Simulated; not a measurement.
## Pulling apart: 1-atom Ag bridge, between Ag (111) faces with pyramids

When does the contact break, and what does it conduct before?

Method: DFT PBE, plane waves, PAW; relaxation of a junction, electrodes held but for their tips, in the first sound run; inputs show where later runs differ.

### Step 1. The starting structure

The cell holds 63 atoms: 63 Ag. Its edges and angles: a = 8.803 Å, b = 8.803 Å, c = 26.511 Å, α = 90.0°, β = 90.0°, γ = 60.0°. Electrodes: Ag (111) 3x3 face with a four-atom pyramid; the apex atoms were set 5.282 Å apart. Regions: lower lead, 31 atoms (31 Ag); bridge, 1 atom (1 Ag); upper lead, 31 atoms (31 Ag). The structure is stacked along c, and the current runs across the ab planes.

### Step 2. Relaxing the junction, displacement 0 Å

The bridge and the electrodes' tips relax, while 54 atoms stay at the lead's spacing, so that the ends still repeat as a lead.

input.yaml reads:

```yaml
crystal:
  lattice:
    - [8.8034794258, 0.0, 0.0]
    - [4.4017397129, 7.6240368244, 0.0]
    - [0.0, 0.0, 26.5106797033]
  atoms:
    - { symbol: Ag, position: [0.722222222, 0.722222222, 0.0] }
    - { symbol: Ag, position: [0.722222222, 0.055555556, 0.0] }
    - { symbol: Ag, position: [0.722222222, 0.388888889, 0.0] }
    - { symbol: Ag, position: [0.055555556, 0.722222222, 0.0] }
    - { symbol: Ag, position: [0.055555556, 0.055555556, 0.0] }
    - { symbol: Ag, position: [0.055555556, 0.388888889, 0.0] }
    - { symbol: Ag, position: [0.388888889, 0.722222222, 0.0] }
    - { symbol: Ag, position: [0.388888889, 0.055555556, 0.0] }
    - { symbol: Ag, position: [0.388888889, 0.388888889, 0.0] }
    - { symbol: Ag, position: [0.833333333, 0.833333333, 0.090378807] }
    - { symbol: Ag, position: [0.833333333, 0.166666667, 0.090378807] }
    - { symbol: Ag, position: [0.833333333, 0.5, 0.090378807] }
    - { symbol: Ag, position: [0.166666667, 0.833333333, 0.090378807] }
    - { symbol: Ag, position: [0.166666667, 0.166666667, 0.090378807] }
    - { symbol: Ag, position: [0.166666667, 0.5, 0.090378807] }
    - { symbol: Ag, position: [0.5, 0.833333333, 0.090378807] }
    - { symbol: Ag, position: [0.5, 0.166666667, 0.090378807] }
    - { symbol: Ag, position: [0.5, 0.5, 0.090378807] }
    - { symbol: Ag, position: [0.944444444, 0.944444444, 0.180757615] }
    - { symbol: Ag, position: [0.944444444, 0.277777778, 0.180757615] }
    - { symbol: Ag, position: [0.944444444, 0.611111111, 0.180757615] }
    - { symbol: Ag, position: [0.277777778, 0.944444444, 0.180757615] }
    - { symbol: Ag, position: [0.277777778, 0.277777778, 0.180757615] }
    - { symbol: Ag, position: [0.277777778, 0.611111111, 0.180757615] }
    - { symbol: Ag, position: [0.611111111, 0.944444444, 0.180757615] }
    - { symbol: Ag, position: [0.611111111, 0.277777778, 0.180757615] }
    - { symbol: Ag, position: [0.611111111, 0.611111111, 0.180757615] }
    - { symbol: Ag, position: [0.388888889, 0.388888889, 0.271136422] }
    - { symbol: Ag, position: [0.722222222, 0.388888889, 0.271136422] }
    - { symbol: Ag, position: [0.388888889, 0.722222222, 0.271136422] }
    - { symbol: Ag, position: [0.5, 0.5, 0.355188713] }
    - { symbol: Ag, position: [0.511359145, 0.5, 0.454810596] }
    - { symbol: Ag, position: [0.5, 0.5, 0.554432479] }
    - { symbol: Ag, position: [0.611111111, 0.611111111, 0.63848477] }
    - { symbol: Ag, position: [0.277777778, 0.611111111, 0.63848477] }
    - { symbol: Ag, position: [0.611111111, 0.277777778, 0.63848477] }
    - { symbol: Ag, position: [0.388888889, 0.388888889, 0.728863578] }
    - { symbol: Ag, position: [0.388888889, 0.722222222, 0.728863578] }
    - { symbol: Ag, position: [0.388888889, 0.055555556, 0.728863578] }
    - { symbol: Ag, position: [0.722222222, 0.388888889, 0.728863578] }
    - { symbol: Ag, position: [0.722222222, 0.722222222, 0.728863578] }
    - { symbol: Ag, position: [0.722222222, 0.055555556, 0.728863578] }
    - { symbol: Ag, position: [0.055555556, 0.388888889, 0.728863578] }
    - { symbol: Ag, position: [0.055555556, 0.722222222, 0.728863578] }
    - { symbol: Ag, position: [0.055555556, 0.055555556, 0.728863578] }
    - { symbol: Ag, position: [0.5, 0.5, 0.819242385] }
    - { symbol: Ag, position: [0.5, 0.833333333, 0.819242385] }
    - { symbol: Ag, position: [0.5, 0.166666667, 0.819242385] }
    - { symbol: Ag, position: [0.833333333, 0.5, 0.819242385] }
    - { symbol: Ag, position: [0.833333333, 0.833333333, 0.819242385] }
    - { symbol: Ag, position: [0.833333333, 0.166666667, 0.819242385] }
    - { symbol: Ag, position: [0.166666667, 0.5, 0.819242385] }
    - { symbol: Ag, position: [0.166666667, 0.833333333, 0.819242385] }
    - { symbol: Ag, position: [0.166666667, 0.166666667, 0.819242385] }
    - { symbol: Ag, position: [0.611111111, 0.611111111, 0.909621193] }
    - { symbol: Ag, position: [0.611111111, 0.944444444, 0.909621193] }
    - { symbol: Ag, position: [0.611111111, 0.277777778, 0.909621193] }
    - { symbol: Ag, position: [0.944444444, 0.611111111, 0.909621193] }
    - { symbol: Ag, position: [0.944444444, 0.944444444, 0.909621193] }
    - { symbol: Ag, position: [0.944444444, 0.277777778, 0.909621193] }
    - { symbol: Ag, position: [0.277777778, 0.611111111, 0.909621193] }
    - { symbol: Ag, position: [0.277777778, 0.944444444, 0.909621193] }
    - { symbol: Ag, position: [0.277777778, 0.277777778, 0.909621193] }
kpoints:
  mp_grid: { grid: [2, 2, 1] }
scf:
  occupations: { method: fermi_dirac, width: 0.1 }
hamiltonian:
  xc: pbe
relax:
  constraints:
    - { sites: [0, 1, 2, 3, 4, 5, 6, 7, 8, 9, 10, 11, 12, 13, 14, 15, 16, 17, 18, 19, 20, 21, 22, 23, 24, 25, 26, 36, 37, 38, 39, 40, 41, 42, 43, 44, 45, 46, 47, 48, 49, 50, 51, 52, 53, 54, 55, 56, 57, 58, 59, 60, 61, 62] }
  f_tol: 0.05
  max_steps: 45
```

Launch:

```
> dft run input.yaml --threads 16 --pin off --max-ram 61440MiB --backend cuda --events-out ev --progress --plain --runs-dir out --max-vram 78GiB
```

Numbers of over 12 decimals in the logs are rounded to 6 here.

The program printed:

```text
Engine: dft, aarch64-unknown-linux-gnu
Pseudopotentials: kind: paw
Pseudopotential: Ag, paw, valence charge 19, recommended cutoff 420 eV (normal), Ag.paw
Functional definition: PBE
  parameter kappa = 0.804
  parameter beta = 0.066725
  exchange = pbe_x(kappa = kappa, mu = beta*pi^2/3)
  correlation = pbe_c(beta = beta)
[...]
Crystal: 63 atoms, lattice volume = 1779.345 Å³
Basis set: ecut = 420 eV, 34727 PW (Γ), exchange–correlation on 120×120×360 points (8 copies of the dense FFT grid, shifted against one another)
Bands: 719, of which v1, the nominal top of the filled ones, is band 599 counted from 1 (598 counted from 0)
Symmetry: 2 space group operations
Space group: C2 (ITA 5), of the structure as read, at distance tolerance 1.2e-4 Å
k-points: 3 of 4
Non-local potential: Ag, projectors of the file, l = 0: 3, l = 1: 2, l = 2: 2, l = 3: 1
PAW form: soft (Blöchl's): semilocal exchange-correlation on the pseudo side does not see the compensation charge
PAW one-centre angular grid: Ag, 590 points (default); XC on 64 Gauss nodes
Initial density: superposition of atomic densities (neutral atoms: chi_scale 0, normalization atom), corrected by the library's trained network
Initial wavefunctions: pseudopotential atomic-orbital guess
[...]
Functional: x = pbe(κ = 0.804, μ = 0.219515), c = pbe(β = 0.066725)
SCF iter   1: F=—  HF=-478192.375884 eV  |F-HF|=—  |Δ(HF+E_count)|=         —  Δρ=2.02e-3  dr2=6.20e-1  ethr=1.77e-3  ⟨swp⟩=5.0  Hψ=7393  notcnv=0  defer=256
preconditioner: auto → LDOS  [metal: Δε(μ)=0.027 eV  Ē_g=9.293 eV  σ=0.100 eV  W_gap=0.07  n_scr=512 (ndim 8)  ℏωp=23.2 eV  f_vac=0.333  D(μ)=26.39/eV (n_scr^D=120)  β→1.0]
SCF iter   2: F=—  HF=-478192.322193 eV  |F-HF|=—  |Δ(HF+E_count)|=   5.37e-2  Δρ=1.70e-3  dr2=8.44e-2  ethr=5.18e-5  ⟨swp⟩=2.0  Hψ=3571  notcnv=0  defer=255
[...]
SCF iter   7: F=-478192.324292 eV  HF=-478192.324292 eV  |F-HF|=4.40e-7  |Δ(HF+E_count)|=   1.45e-6  Δρ=1.07e-5  dr2=2.21e-6  ethr=2.21e-9  ⟨swp⟩=3.0  Hψ=5014  notcnv=0
SCF 1 converged in 7 iterations: F = -478192.324292 eV  dr2 = 2.21e-6
  greatest PAW one-centre occupation: 1.000 electrons in one spin orbital (limit 2), on the Ag atom at site 49 (counted from 0), in its partial waves of l = 0
relax step   1: F+E_penalty+E_count = -478192.32429204 eV  Δ(F+E_penalty+E_count) = +0.000e0 eV  max|allowed force component| = 4.163e-1 eV/Å  Δτ_max = 0.0000 Å  (7 SCF iters, dr2 threshold 6.25e-5 eV, accepted)
[...]
iter 1 solved again at ethr=1.41e-5 eV; its pass at ethr=3.10e-3 eV (dr2=1.69e-1 eV) is discarded
SCF iter   1: F=—  HF=-478192.499026 eV  |F-HF|=—  |Δ(HF+E_count)|=         —  Δρ=2.40e-3  dr2=1.10e-1  ethr=1.41e-5  ⟨swp⟩=2.0  Hψ=7840  notcnv=0  defer=261
preconditioner: auto → LDOS  [metal: Δε(μ)=0.009 eV  Ē_g=9.333 eV  σ=0.100 eV  W_gap=0.02  n_scr=512 (ndim 8)  ℏωp=23.2 eV  f_vac=0.337  D(μ)=26.41/eV (n_scr^D=120)  β→1.0]
SCF iter   2: F=—  HF=-478192.515682 eV  |F-HF|=—  |Δ(HF+E_count)|=   1.67e-2  Δρ=2.55e-3  dr2=1.07e-1  ethr=9.16e-6  ⟨swp⟩=2.0  Hψ=3579  notcnv=0  defer=261
[...]
SCF iter   6: F=-478192.493930 eV  HF=-478192.493936 eV  |F-HF|=6.25e-6  |Δ(HF+E_count)|=   5.53e-6  Δρ=1.64e-5  dr2=8.14e-6  ethr=9.05e-10  ⟨swp⟩=4.0  Hψ=6802  notcnv=0
SCF 2 converged in 6 iterations: F = -478192.493930 eV  dr2 = 8.14e-6
relax step   2: F+E_penalty+E_count = -478192.49393016 eV  Δ(F+E_penalty+E_count) = -1.696e-1 eV  max|allowed force component| = 1.562e-1 eV/Å  Δτ_max = 0.1616 Å  (6 SCF iters, dr2 threshold 1.08e-5 eV, accepted)
[...]
SCF iter   1: F=—  HF=-478192.499249 eV  |F-HF|=—  |Δ(HF+E_count)|=         —  Δρ=6.36e-4  dr2=7.44e-3  ethr=6.11e-6  ⟨swp⟩=5.3  Hψ=4909  notcnv=0  defer=267
[...]
SCF iter   2: F=—  HF=-478192.495601 eV  |F-HF|=—  |Δ(HF+E_count)|=   3.65e-3  Δρ=6.66e-4  dr2=7.64e-3  ethr=6.22e-7  ⟨swp⟩=2.3  Hψ=4124  notcnv=0  defer=267
SCF iter   3: F=—  HF=-478192.513368 eV  |F-HF|=—  |Δ(HF+E_count)|=   1.78e-2  Δρ=1.37e-4  dr2=4.47e-4  ethr=6.22e-7  ⟨swp⟩=2.0  Hψ=3530  notcnv=0  defer=267
SCF iter   4: F=—  HF=-478192.493462 eV  |F-HF|=—  |Δ(HF+E_count)|=   1.99e-2  Δρ=3.92e-5  dr2=2.80e-5  ethr=3.74e-8  ⟨swp⟩=3.0  Hψ=3539  notcnv=0  defer=267
[...]
SCF 3 converged in 7 iterations: F = -478192.514934 eV  dr2 = 4.15e-8
relax step   3: F+E_penalty+E_count = -478192.51493418 eV  Δ(F+E_penalty+E_count) = -2.100e-2 eV  max|allowed force component| = 2.009e-2 eV/Å  Δτ_max = 0.0425 Å  (7 SCF iters, accepted)
SCF converged after 7 iterations
[...]
- { symbol: Ag, position: [0.722222, 0.055555556, -2.1428570624275932e-10] }
    - { symbol: Ag, position: [0.722222222, 0.388888889, -2.1428570624275932e-10] }
    - { symbol: Ag, position: [0.055556, 0.722222, -2.1428570624275932e-10] }
    - { symbol: Ag, position: [0.055556, 0.055555556, -2.1428570624275932e-10] }
    - { symbol: Ag, position: [0.055556, 0.388888889, -2.1428570624275932e-10] }
    - { symbol: Ag, position: [0.388889, 0.722222, -2.1428570624275932e-10] }
    - { symbol: Ag, position: [0.388889, 0.055555556, -2.1428570624275932e-10] }
    - { symbol: Ag, position: [0.388889, 0.388888889, -2.1428570624275932e-10] }
    - { symbol: Ag, position: [0.833333, 0.833333333, 0.090379] }
    - { symbol: Ag, position: [0.833333, 0.166666667, 0.090379] }
    - { symbol: Ag, position: [0.833333, 0.5, 0.090379] }
    - { symbol: Ag, position: [0.166667, 0.833333333, 0.090379] }
    - { symbol: Ag, position: [0.166667, 0.166666667, 0.090379] }
    - { symbol: Ag, position: [0.166667, 0.5, 0.090379] }
    - { symbol: Ag, position: [0.500000, 0.833333333, 0.090379] }
    - { symbol: Ag, position: [0.5, 0.166666667, 0.090379] }
    - { symbol: Ag, position: [0.500000, 0.5, 0.090379] }
    - { symbol: Ag, position: [0.944444, 0.944444444, 0.180758] }
    - { symbol: Ag, position: [0.944444, 0.277777778, 0.180758] }
    - { symbol: Ag, position: [0.9444444445, 0.611111111, 0.180758] }
    - { symbol: Ag, position: [0.277778, 0.944444444, 0.180758] }
    - { symbol: Ag, position: [0.277778, 0.277777778, 0.180758] }
    - { symbol: Ag, position: [0.277778, 0.611111111, 0.180758] }
    - { symbol: Ag, position: [0.611111, 0.944444444, 0.180758] }
    - { symbol: Ag, position: [0.611111, 0.277777778, 0.180758] }
    - { symbol: Ag, position: [0.611111, 0.611111111, 0.180758] }
    - { symbol: Ag, position: [0.391016, 0.391047, 0.266802] }
    - { symbol: Ag, position: [0.717925, 0.391023, 0.266818] }
    - { symbol: Ag, position: [0.391004, 0.717930, 0.266810] }
    - { symbol: Ag, position: [0.500317, 0.500004, 0.352631] }
    - { symbol: Ag, position: [0.511186, 0.5, 0.454811] }
    - { symbol: Ag, position: [0.500321, 0.499996, 0.556990] }
    - { symbol: Ag, position: [0.608948, 0.608977, 0.642803] }
    - { symbol: Ag, position: [0.282063, 0.608953, 0.642819] }
    - { symbol: Ag, position: [0.608934, 0.282070, 0.642811] }
    - { symbol: Ag, position: [0.388889, 0.388888889, 0.728864] }
    - { symbol: Ag, position: [0.388889, 0.722222, 0.728864] }
    - { symbol: Ag, position: [0.388889, 0.055555556, 0.728864] }
    - { symbol: Ag, position: [0.722222222, 0.388888889, 0.728864] }
    - { symbol: Ag, position: [0.722222, 0.722222, 0.728864] }
[...]
- { symbol: Ag, position: [0.166667, 0.5, 0.819242] }
    - { symbol: Ag, position: [0.166667, 0.833333333, 0.819242] }
    - { symbol: Ag, position: [0.166667, 0.166666667, 0.819242] }
    - { symbol: Ag, position: [0.611111, 0.611111111, 0.909621] }
    - { symbol: Ag, position: [0.611111, 0.944444444, 0.909621] }
    - { symbol: Ag, position: [0.611111, 0.277777778, 0.909621] }
    - { symbol: Ag, position: [0.9444444445, 0.611111111, 0.909621] }
    - { symbol: Ag, position: [0.944444, 0.944444444, 0.909621] }
    - { symbol: Ag, position: [0.944444, 0.277777778, 0.909621] }
    - { symbol: Ag, position: [0.277778, 0.611111111, 0.909621] }
    - { symbol: Ag, position: [0.277778, 0.944444444, 0.909621] }
    - { symbol: Ag, position: [0.277778, 0.277777778, 0.909621] }
```

The job ended after 3.3 s (1 × NVIDIA GB200 with 16 threads of Arm Neoverse V2, shared host; peak memory 1.6 GiB).

Relaxation path:

| step | energy less that of the first step (eV) | largest force component (eV/Å) |
| --- | --- | --- |
| 1 | 0.0000 | 0.4163 |
| 2 | -0.1696 | 0.1562 |
| 3 | -0.1906 | 0.0201 |

Forces are held to the 2 operations that the run works with; a distortion that breaks them can't arise in this run.

The atoms that moved most (Å):

| atom | dx | dy | dz | length |
| --- | --- | --- | --- | --- |
| Ag35 | 0.028 | -0.016 | 0.115 | 0.119 |
| Ag28 | 0.028 | 0.016 | -0.115 | 0.119 |
| Ag36 | 0.000 | 0.033 | 0.115 | 0.119 |
| Ag30 | 0.000 | -0.033 | -0.115 | 0.119 |
| Ag34 | -0.028 | -0.016 | 0.114 | 0.119 |
| Ag29 | -0.028 | 0.016 | -0.114 | 0.119 |
| Ag33 | 0.003 | 0.000 | 0.068 | 0.068 |
| Ag31 | 0.003 | 0.000 | -0.068 | 0.068 |

Numbers from this step:

```yaml
energy_at_zero_smearing: -478192.0904 eV
```

The largest force component on a free atom ends at 0.020 eV/Å, under the limit of 0.05. The apex atoms end 5.42 Å apart, and their nearest bridge atoms lie at 2.71 Å (Ag–Ag) and 2.71 Å (Ag–Ag).

(Continued in part 2 of 7.)

[Logs are printed without paths, hosts, clocks, repeated set-up lines and the standing remarks that a program may print on its own settings, such as how far it seeks lower states.]

[Hosts, paths, dates, database ids (printed as entryN), source tags and the programs' standing remarks are cut or masked in the printed files.]
